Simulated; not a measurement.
# Electron–phonon scattering in Ti (P6_3/mmc), part 2 of 4

Question: is the lattice of Ti (P6_3/mmc) stable, and if so, what are its coupling constant and resistivity?

DFT PBE, scalar-relativistic, plane waves, PAW.

So far. Step 2 (Relaxing cell and atoms): The largest force is now zero by symmetry and the largest stress component 0.013 GPa. Step 3 (Tight relaxation): The largest force is now zero by symmetry and the largest stress component 0.0065 GPa, small enough for phonons. The relaxed cell has a = 2.938, c = 4.653 Å (conventional setting).

**4. Lattice stability: q 2×2×1, k 6×6×4**

Before any scattering is computed, the phonons show whether the structure is a minimum.

Input file input.yaml:

```yaml
crystal:
  lattice:
    - [2.9378679815, 0.0, 0.0]
    - [-1.4689339908, 2.544268305, 0.0]
    - [0.0, 0.0, 4.6526365682]
  atoms:
    - { symbol: Ti, position: [0.3333333333, 0.6666666667, 0.25] }
    - { symbol: Ti, position: [0.6666666667, 0.3333333333, 0.75] }
kpoints:
  mp_grid: { grid: [6, 6, 4] }
hamiltonian:
  xc: pbe
scf:
  occupations: { method: methfessel_paxton, width: 0.2 }
output:
  eigenvalues: true
phonons:
  method: dfpt
  qmesh: [2, 2, 1]
  temperatures: { t_max: 1000, t_step: 50 }
  qpath:
    path:
      - [[0.0, 0.0, 0.0], [0.5, 0.0, 0.0], [0.33333333, 0.33333333, 0.0], [0.0, 0.0, 0.0], [0.0, 0.0, 0.5], [0.5, 0.0, 0.5], [0.33333333, 0.33333333, 0.5], [0.0, 0.0, 0.5]]
      - [[0.5, 0.0, 0.5], [0.5, 0.0, 0.0]]
      - [[0.33333333, 0.33333333, 0.5], [0.33333333, 0.33333333, 0.0]]
    npoints: 10
```

Run with:

```bash
$ dft run input.yaml --threads 4 --pin off --max-ram 10240MiB --backend cpu --events-out ev --progress --plain --runs-dir out
```

Numbers of over 12 decimals in the logs are rounded to 6 here.

The program printed:

```text
[...]
Crystal: 2 atoms, lattice volume = 34.777 Å³
Basis set: ecut = 420 eV, 687 PW (Γ), exchange–correlation on 40×40×64 points (8 copies of the dense FFT grid, shifted against one another)
Bands: 16, of which v1, the nominal top of the filled ones, is band 12 counted from 1 (11 counted from 0)
Symmetry: 24 space group operations
k-points: 21 of 144
[...]
SCF iter   1: F=—  HF=-4999.318143 eV  |F-HF|=—  |Δ(HF+E_count)|=         —  Δρ=4.97e-3  dr2=3.66e-3  ethr=1.77e-3  ⟨swp⟩=4.4  Hψ=2920  notcnv=0
automatic band count: the SCF goes on with 20 bands, as 16 were too few: they end inside the smearing window of the response
[...]
SCF iter   2: F=—  HF=-4999.317494 eV  |F-HF|=—  |Δ(HF+E_count)|=   6.48e-4  S|Δr|=    0.00e0  Δρ=2.54e-3  dr2=1.07e-3  ethr=1.52e-5  ⟨swp⟩=1.0  Hψ=588  notcnv=0
[...]
SCF iter   7: F=-4999.317689 eV  HF=-4999.317689 eV  |F-HF|=9.09e-13  |Δ(HF+E_count)|=  9.09e-13  S|Δr|=    0.00e0  Δρ=5.49e-8  dr2=3.25e-13  ethr=1.00e-12  ⟨swp⟩=6.0  Hψ=1545  notcnv=0
SCF 1 converged in 7 iterations: F = -4999.317689 eV  dr2 = 3.25e-13
[...]
NSCF: frozen V_eff on 21 k-points
[...]
DFPT response loops at q = (0, 0, 0) (fractional): preconditioner auto → Kerker (q_TF=auto, 2.565 Å⁻¹) (partly filled bands, converged f_vac=0.000); β = 1.00, the filter's whole step (`scf.mixing.beta` (0.50) is not read by the response loops under this deck's `scf.mixing.preconditioner`; to damp them name `kerker` or `kerker_dos`, under which they read `scf.mixing.beta`, and type it under 1.00, their step now; both keys bind the ground state too); Broyden in place of MSR1
[...]
SCF converged after 7 iterations
Stability not checked: this state was not tested for a lower state beside it, because cold or Methfessel-Paxton smearing, or corrected tetrahedra, fill the levels in a way that the test cannot read (fill_not_monotonic; see scf.lower_state_search)
Free energy (F): -4999.317689 eV
[...]
Internal energy: -4999.309652 eV  (E = F + TS)
E sigma→0 (E₀):  -4999.315679 eV
Entropy (-TS):   -0.008037 eV (-4.018 meV/atom)
Fermi energy:    13.426961 eV
[...]
--- Band table (eV; the first three rows and the last of 21) ---
  k-point 0: bands = [... 8 lower, 7.1805, 10.6842, 14.1231, 14.1422, 14.1422, 14.2583, 14.6417, 14.6417, ... 4 higher]
  k-point 1: bands = [... 8 lower, 7.6961, 10.3428, 13.5139, 13.9839, 13.9932, 13.9932, 14.3966, 14.3966, ... 4 higher]
  k-point 2: bands = [... 8 lower, 9.0332, 9.0332, 13.4523, 13.4523, 14.0480, 14.0480, 14.0480, 14.0480, ... 4 higher]
  k-point 20: bands = [... 8 lower, 12.1215, 12.1215, 12.2944, 12.2944, 13.1429, 13.1429, 15.0466, 15.0466, ... 4 higher]
--- Phonons (Γ-DFPT): 2 representative perturbations + reference (Σ response iterations 6) ---
  ASR residual: 8.687e-6 → 0.000e0 eV/Å²; symmetrization residual: 3.740e-10 eV/Å²
  ASR residual per site (eV/Å²): 8.69e-6 8.69e-6
  Γ frequencies (cm⁻¹): 0.00 0.00 0.00 125.73 125.73 203.34
--- Phonons (arbitrary-q DFPT): 2 irreducible q on the 2×2×1 mesh ---
  q = [0.0000, 0.0000, 0.0000] (star 1, of the zone-centre solve; hermiticity 1.03e-10, symmetrization 5.14e-11): 0.00 0.00 0.00 125.73 125.73 203.34
  q = [0.0000, -0.5000, 0.0000] (star 3, 3 solved perturbations on 39 of 144 k-point pairs; hermiticity 4.94e-4, symmetrization 6.77e-5): 75.86 99.30 211.91 221.97 231.05 233.55
  sum rule: each row above includes the acoustic sum rule's correction from the zone centre's row sums; it moved no ω² by more than (0.22 cm⁻¹)²
  mesh force constants: q→R imaginary residual 1.65e-17; ASR residual 8.687e-6 → 0.000e0 eV/Å²; symmetrization residual 5.329e-15 eV/Å²
  interpolated dispersion: 93 rows × 6 modes
  density of states and harmonic sums: on the 24×24×13 q-mesh, interpolated from the force constants of a 2×2×1 supercell (no non-analytic term)
  largest difference from the sums on the solved wave vectors: F 1.06e-1 eV, S 1.71e-4 and C_V 6.46e-5 eV/K
  zero-point energy: 0.062077 eV/cell   skipped modes (ω ≤ 0): 3   left out of the sums: 6.68e-5 of the cell's modes: C_V's classical limit lies that fraction below 3 k_B per atom; for a crystal, a wire or a layer, F and S can be off by more, and a phonons.interpolated_qmesh denser along its periods is the remedy for the sampling
```

Elapsed: 5.3 s, on 4 threads of Intel Xeon Platinum 8375C at 2.90GHz (Ice Lake), shared host; peak memory 0.52 GiB.

Reading the cycles: dr2 is the Hartree energy of the density residual (eV), the measure of convergence; HF is the Harris–Foulkes estimate of the energy, which meets the free energy F at convergence.

Numbers from this step:

| Property | Result |
| --- | --- |
| zero point energy | 0.06208 eV/cell |
| share of imaginary modes in the plain interpolation between solved wavevectors | 0 |
| highest frequency, solved or plainly interpolated | 248.2 cm⁻¹ |
| Debye temperature (second moment) | 323 K |

Solved on the 2×2×1 mesh alone; all other wavevectors are interpolated, and an axis with one point has no dispersion of its own. Phonon branches along the path, in cm⁻¹:

| point | branch 1 | branch 2 | branch 3 | branch 4 | branch 5 | branch 6 |
| --- | --- | --- | --- | --- | --- | --- |
| Γ | 0 | 0 | 0 | 126 | 126 | 203 |
| halfway | 51 | 61 | 148 | 181 | 200 | 211 |
| M | 76 | 99 | 212 | 222 | 231 | 234 |
| halfway | 123 | 124 | 200 | 219 | 222 | 241 |
| K | 168 | 168 | 168 | 212 | 212 | 248 |
| halfway | 76 | 88 | 150 | 200 | 209 | 210 |
| Γ | 0 | 0 | 0 | 126 | 126 | 203 |
| halfway | 48 | 48 | 78 | 116 | 116 | 188 |
| A | 89 | 89 | 89 | 89 | 144 | 144 |
| halfway | 133 | 133 | 155 | 155 | 176 | 176 |
| L | 166 | 166 | 166 | 166 | 232 | 232 |
| halfway | 167 | 167 | 183 | 183 | 227 | 227 |
| H | 168 | 168 | 212 | 212 | 212 | 212 |
| halfway | 148 | 148 | 158 | 158 | 187 | 187 |
| A | 89 | 89 | 89 | 89 | 144 | 144 |
| jump to L | 166 | 166 | 166 | 166 | 232 | 232 |
| halfway | 110 | 122 | 199 | 207 | 231 | 233 |
| M | 76 | 99 | 212 | 222 | 231 | 234 |
| jump to H | 168 | 168 | 212 | 212 | 212 | 212 |
| halfway | 168 | 168 | 182 | 212 | 212 | 238 |
| K | 168 | 168 | 168 | 212 | 212 | 248 |

The phonon branches as a text plot (rows in cm⁻¹):

```
    243 |         ******                                       **
    233 |      ***      *                 ***            **** *
    222 |     * ****  ****               *   ** **          **
    212 |  *******  **   ***            *      *          *******
    202 |**   *   *   ***   ****              * * *       *  *
    191 |    **    *   *  *     *      *     *   * *     *    *
    181 |   *       * * * *           *     *
    171 |   **       *   * *     *        ********  *        ****
    160 |  *        * *    *           ***        **
    150 |  *        * **    *     * *** *          ****
    140 | *        *        *      *   *             * ***
    129 |*         *   ** *  ***  *  **             *    *
    119 |   *     *             *                    **   *
    109 |         *     **       *  **                    **
     98 |       **       * *      ***                 **    *
     88 |  *  **                   *                   **  *
     78 |    *  **              * *                         *
     67 |     **          * *    *
     57 | *  *            *
     47 |   *              *    *
     36 |  **                * *
     26 |***                *
     16 |**                  * *
      5 |*                    *
         Γ      M    K        Γ   A       L    H       A|L M|H  K
```

Lowest modes at the softest wavevector of the mesh. Modes at q = (0.500, 0.000, 0.000):

| mode | frequency (cm⁻¹) |
| --- | --- |
| 1 | 75.9 |
| 2 | 99.3 |
| 3 | 211.9 |
| 4 | 222.0 |
| 5 | 231.0 |
| 6 | 233.6 |

Displacements in mode 1 (75.9 cm⁻¹), the largest set to 1, in the home cell:
```
Ti1 -0.58  1.00  0.00
Ti2 -0.58  1.00  0.00
```

Displacements in mode 5 (231.0 cm⁻¹), the largest set to 1, in the home cell:
```
Ti1  1.00  0.58  0.00
Ti2 -1.00 -0.58  0.00
```

Among the solved wavevectors the lowest mode, translations apart, is 75.9 cm⁻¹, so these are real on this k mesh.

**5. Resistivity: q 2×2×1, k 6×6×4, scattering 12×12×8**

The cheapest meshes give a first estimate and the cost of a run.

input.yaml, as its differences from that of step 4:

```diff
@@ -26 +26,6 @@
     npoints: 10
+  electrical_resistivity:
+    mesh: [12, 12, 8]
+    temperatures: [20.0, 50.0, 80.0, 100.0, 150.0, 200.0, 273.0, 300.0, 400.0, 500.0, 600.0, 800.0]
+  superconductivity: { mesh: [12, 12, 8], eliashberg_equations: false }
+  electron_occupations: "off"
```

The program printed:

```text
[...]
Crystal: 2 atoms, lattice volume = 34.777 Å³
Basis set: ecut = 420 eV, 687 PW (Γ), exchange–correlation on 40×40×64 points (8 copies of the dense FFT grid, shifted against one another)
Bands: 16, of which v1, the nominal top of the filled ones, is band 12 counted from 1 (11 counted from 0)
Symmetry: 24 space group operations
k-points: 21 of 144
[...]
SCF iter   1: F=—  HF=-4999.318143 eV  |F-HF|=—  |Δ(HF+E_count)|=         —  Δρ=4.97e-3  dr2=3.66e-3  ethr=1.77e-3  ⟨swp⟩=4.4  Hψ=2920  notcnv=0
[...]
SCF iter   7: F=-4999.317689 eV  HF=-4999.317689 eV  |F-HF|=9.09e-13  |Δ(HF+E_count)|=  9.09e-13  S|Δr|=    0.00e0  Δρ=5.49e-8  dr2=3.25e-13  ethr=1.00e-12  ⟨swp⟩=6.0  Hψ=1545  notcnv=0
SCF 1 converged in 7 iterations: F = -4999.317689 eV  dr2 = 3.25e-13
[...]
Bands: 20, of which v1, the nominal top of the filled ones, is band 12 counted from 1 (11 counted from 0)
SCF iter   1: F=—  HF=-4999.318143 eV  |F-HF|=—  |Δ(HF+E_count)|=         —  Δρ=4.97e-3  dr2=3.66e-3  ethr=1.77e-3  ⟨swp⟩=4.4  Hψ=1712  notcnv=0
[...]
SCF iter   7: F=-4999.317689 eV  HF=-4999.317689 eV  |F-HF|=2.73e-12  |Δ(HF+E_count)|=  9.09e-13  S|Δr|=    0.00e0  Δρ=5.43e-8  dr2=3.18e-13  ethr=1.00e-12  ⟨swp⟩=2.2  Hψ=767  notcnv=0
SCF 2 converged in 7 iterations: F = -4999.317689 eV  dr2 = 3.18e-13
[...]
SCF converged after 7 iterations
[...]
Free energy (F): -4999.317689 eV
[...]
Internal energy: -4999.309652 eV  (E = F + TS)
E sigma→0 (E₀):  -4999.315679 eV
Entropy (-TS):   -0.008037 eV (-4.018 meV/atom)
Fermi energy:    13.426961 eV
[...]
--- Band table (eV; the first three rows and the last of 21) ---
  k-point 0: bands = [... 8 lower, 7.1805, 10.6842, 14.1231, 14.1422, 14.1422, 14.2583, 14.6417, 14.6417, ... 4 higher]
  k-point 1: bands = [... 8 lower, 7.6961, 10.3428, 13.5139, 13.9839, 13.9932, 13.9932, 14.3966, 14.3966, ... 4 higher]
  k-point 2: bands = [... 8 lower, 9.0332, 9.0332, 13.4523, 13.4523, 14.0480, 14.0480, 14.0480, 14.0480, ... 4 higher]
  k-point 20: bands = [... 8 lower, 12.1215, 12.1215, 12.2944, 12.2944, 13.1429, 13.1429, 15.0466, 15.0466, ... 4 higher]
[...]
ASR residual: 1.234e-5 → 0.000e0 eV/Å²; symmetrization residual: 3.740e-10 eV/Å²
  ASR residual per site (eV/Å²): 1.23e-5 1.23e-5
  Γ frequencies (cm⁻¹): 0.00 0.00 0.00 125.73 125.73 203.34
--- Phonons (arbitrary-q DFPT): 2 irreducible q on the 2×2×1 mesh ---
[...]
interpolated dispersion: 93 rows × 6 modes
[...]
--- Electrical resistivity: potentials and phonons of a 2×2×1 supercell ---
  scattering by harmonic phonons alone, with no dipole-dipole term; scattering by other electrons, impurities, surfaces and spin disorder is left out, and so is spin–orbit coupling
  the resistivity is that of a variational response, whose dependence on the energy is improved iteratively
  at the Fermi level of each mesh (of a tensor a third of its trace):
           mesh   spin    states/(eV spin)  plasma energy (eV)         λ      λ_tr    ħω_log (meV)
        12×12×8                     0.9028              3.8553    0.5580    0.5602          15.971
          6×6×4                     0.9711              3.7982    0.5934    0.6195          16.356
  resistivity on the deck's mesh, µΩ·cm:
     T (K)       trace/3  mesh converged            xx            yy            zz    lowest order   relaxation time
     20.00     6.2139e-2              no     6.3737e-2     6.3737e-2     5.8941e-2       1.3338e-1         1.3654e-1
     50.00      1.6476e0              no      1.6012e0      1.6012e0      1.7404e0        2.3343e0          2.0374e0
     80.00      5.8361e0              no      5.6461e0      5.6461e0      6.2161e0        6.9086e0          6.3451e0
    100.00      9.3504e0              no      9.0356e0      9.0356e0      9.9800e0        1.0439e1          9.8427e0
    150.00      1.8458e1              no      1.7821e1      1.7821e1      1.9732e1        1.9497e1          1.8868e1
    200.00      2.7279e1              no      2.6339e1      2.6339e1      2.9159e1        2.8499e1          2.7647e1
    273.00      3.9749e1              no      3.8394e1      3.8394e1      4.2459e1        4.1719e1          4.0092e1
    300.00      4.4306e1              no      4.2803e1      4.2803e1      4.7311e1        4.6709e1          4.4640e1
    400.00      6.1167e1              no      5.9145e1      5.9145e1      6.5209e1        6.5975e1          6.1454e1
    500.00      7.8182e1              no      7.5687e1      7.5687e1      8.3173e1        8.6649e1          7.8375e1
    600.00      9.5438e1              no      9.2510e1      9.2510e1      1.0129e2        1.0868e2          9.5484e1
    800.00      1.3068e2              no      1.2698e2      1.2698e2      1.3808e2        1.5604e2          1.3027e2
  mean free path at 20 K (of a tensor a third of its trace): 2428 nm by what each carries, 1863 by the Fermi surface alone
  Hall coefficient in a weak field at 20 K (a third of the trace): 2.531e-10 m³/C (as a tensor it moves by 41.7 % between the two finest meshes); by each state's relaxation time: (none: it, or that of a finer mesh, parts from a neighbouring mesh's by over half of the finer one's); by a constant relaxation time: -2.673e-11 m³/C
[...]
the resistivity times a path that all electrons share, by the Fermi surface of the deck's mesh alone (a third of the trace): 1.159e-15 Ω·m²
  not converged in the mesh (λ; λ_tr; the resistivity at 20 K by 41.98 %; the resistivity at 50 K by 48.34 %; the resistivity at 80 K by 40.07 %; the resistivity at 100 K by 37.03 %; the resistivity at 150 K by 33.10 %; the resistivity at 200 K by 30.99 %; the resistivity at 273 K by 28.84 %; the resistivity at 300 K by 28.18 %; the resistivity at 400 K by 25.91 %; the resistivity at 500 K by 23.85 %; the resistivity [...]
  vibrations of 4 cells: unjudged by the run; compare a larger repeat
  the changes of the potential over all sites missed a rigid shift's by 0.00 % (the site terms' by 0.03 %)
  between the force constants' wavevectors the phonons are obtained by Fourier interpolation alone: phonons.electron_occupations is off
--- Superconductivity: potentials and phonons of a 2×2×1 supercell ---
  pairing by harmonic phonons, in the closed forms alone; spin fluctuations are left out, and so is spin–orbit coupling
           mesh         λ    ħω_log (meV)  μ* declared at (meV)
        12×12×8    0.5580          15.971               19.631
          6×6×4    0.5934          16.356               19.423
  λ by the species' shares of the modes' patterns: Ti 0.5580
  transition temperature on the deck's mesh (K), isotropic and anisotropic, restricted to the Fermi surface (FSR) and over the full bandwidth (FBW), and the last with the density of states resolved in a narrower window:
        μ*   McMillan   Allen–Dynes      iso. FSR      iso. FBW    aniso. FSR    aniso. FBW  narrow window
      0.08      4.228         4.355             -             -             -             -              -
      0.10      3.364         3.455             -             -             -             -              -
      0.12      2.594         2.658             -             -             -             -              -
      0.13      2.247         2.300             -             -             -             -              -
      0.14      1.926         1.970             -             -             -             -              -
      0.16      1.365         1.393             -             -             -             -              -
      0.20      0.565         0.575             -             -             -             -              -
  not judged without the Eliashberg equations: between neighbouring meshes, the two finest first, λ moves by 6.34 %
  vibrations of 4 cells: unjudged by the run; compare a larger repeat
[...]
```

It took 84 s on 4 threads; peak memory 0.88 GiB; 4.9 min of CPU time.

This step gave:

```yaml
resistivity_at_300_k: 44.31 μΩ cm, mean of the axes
coupling_constant_lambda: 0.558
density_of_states_at_the_fermi_level: 0.9028 states/eV a spin and cell
log_mean_phonon_energy_omega_log: 15.97 meV
transport_coupling_constant_lambda_tr: 0.552, 0.552, 0.5766 (xx, yy, zz)
drude_plasma_energy: 3.894, 3.894, 3.777 eV (xx, yy, zz)
resistivity_times_mean_free_path: 12.15, 12.15, 10.47 × 10⁻¹⁶ Ω m² (xx, yy, zz)
second_moment_phonon_energy_omega: 19.63 meV
coupling_lambda_by_branch: 0.139, 0.106, 0.0946, 0.0814, 0.0713, 0.0659 (branches by rank of frequency)
```

The Eliashberg function α²F has structure finer than the step of the table below, so its rows give means over 1 meV, whole bins alone (the curve runs from 0.12 to 30.7 meV). Peaks (meV: height): α²F 25.4: 0.593, 27.5: 0.581; α²F tr 20.8: 0.317, 25.4: 0.593, 27.5: 0.491.

Eliashberg function α²F against phonon energy; means over each step:

| phonon energy (meV) | α²F | α²F tr |
| --- | --- | --- |
| 1 | 3.7e-4 | 9.3e-5 |
| 2 | 0.00423 | 9.8e-4 |
| 3 | 0.0135 | 0.00356 |
| 4 | 0.0196 | 0.00699 |
| 5 | 0.0241 | 0.0117 |
| 6 | 0.0299 | 0.0177 |
| 7 | 0.0348 | 0.0250 |
| 8 | 0.0417 | 0.0379 |
| 9 | 0.0575 | 0.0630 |
| 10 | 0.0845 | 0.0977 |
| 11 | 0.105 | 0.118 |
| 12 | 0.120 | 0.131 |
| 13 | 0.145 | 0.153 |
| 14 | 0.152 | 0.161 |
| 15 | 0.164 | 0.171 |
| 16 | 0.183 | 0.173 |
| 17 | 0.187 | 0.181 |
| 18 | 0.191 | 0.205 |
| 19 | 0.204 | 0.242 |
| 20 | 0.228 | 0.289 |
| 21 | 0.212 | 0.275 |
| 22 | 0.221 | 0.256 |
| 23 | 0.367 | 0.419 |
| 24 | 0.401 | 0.428 |
| 25 | 0.525 | 0.536 |
| 26 | 0.428 | 0.420 |
| 27 | 0.394 | 0.375 |
| 28 | 0.371 | 0.316 |
| 29 | 0.153 | 0.140 |
| 30 | 0.0434 | 0.0437 |

Resistivity, by row:

| T (K) | ρ_xx (μΩ cm) | ρ_yy | ρ_zz | ρ by Ziman's lowest order, mean | ρ by relaxation times, mean | within 2 % of the coarser mesh |
| --- | --- | --- | --- | --- | --- | --- |
| 20 | 0.06374 | 0.06374 | 0.05894 | 0.1334 | 0.1365 | no |
| 50 | 1.601 | 1.601 | 1.74 | 2.334 | 2.037 | no |
| 80 | 5.646 | 5.646 | 6.216 | 6.909 | 6.345 | no |
| 100 | 9.036 | 9.036 | 9.98 | 10.44 | 9.843 | no |
| 150 | 17.82 | 17.82 | 19.73 | 19.5 | 18.87 | no |
| 200 | 26.34 | 26.34 | 29.16 | 28.5 | 27.65 | no |
| 273 | 38.39 | 38.39 | 42.46 | 41.72 | 40.09 | no |
| 300 | 42.8 | 42.8 | 47.31 | 46.71 | 44.64 | no |
| 400 | 59.15 | 59.15 | 65.21 | 65.97 | 61.45 | no |
| 500 | 75.69 | 75.69 | 83.17 | 86.65 | 78.38 | no |
| 600 | 92.51 | 92.51 | 101.3 | 108.7 | 95.48 | no |
| 800 | 127 | 127 | 138.1 | 156 | 130.3 | no |

By its own test the run is not converged in the mesh. λ = 0.558 and 44.3 μΩ cm at 300 K. The run's own test puts 28 % between its two finest meshes on the component of the resistivity at 300 K that moves most, so it is not converged.

(Continued in part 3 of 4.)

[Logs are printed without paths, hosts, clocks, repeated set-up lines and the standing remarks that a program may print on its own settings, such as how far it seeks lower states.]

[Hosts, paths, dates, database ids (printed as entryN), source tags and the programs' standing remarks are cut or masked in the printed files.]
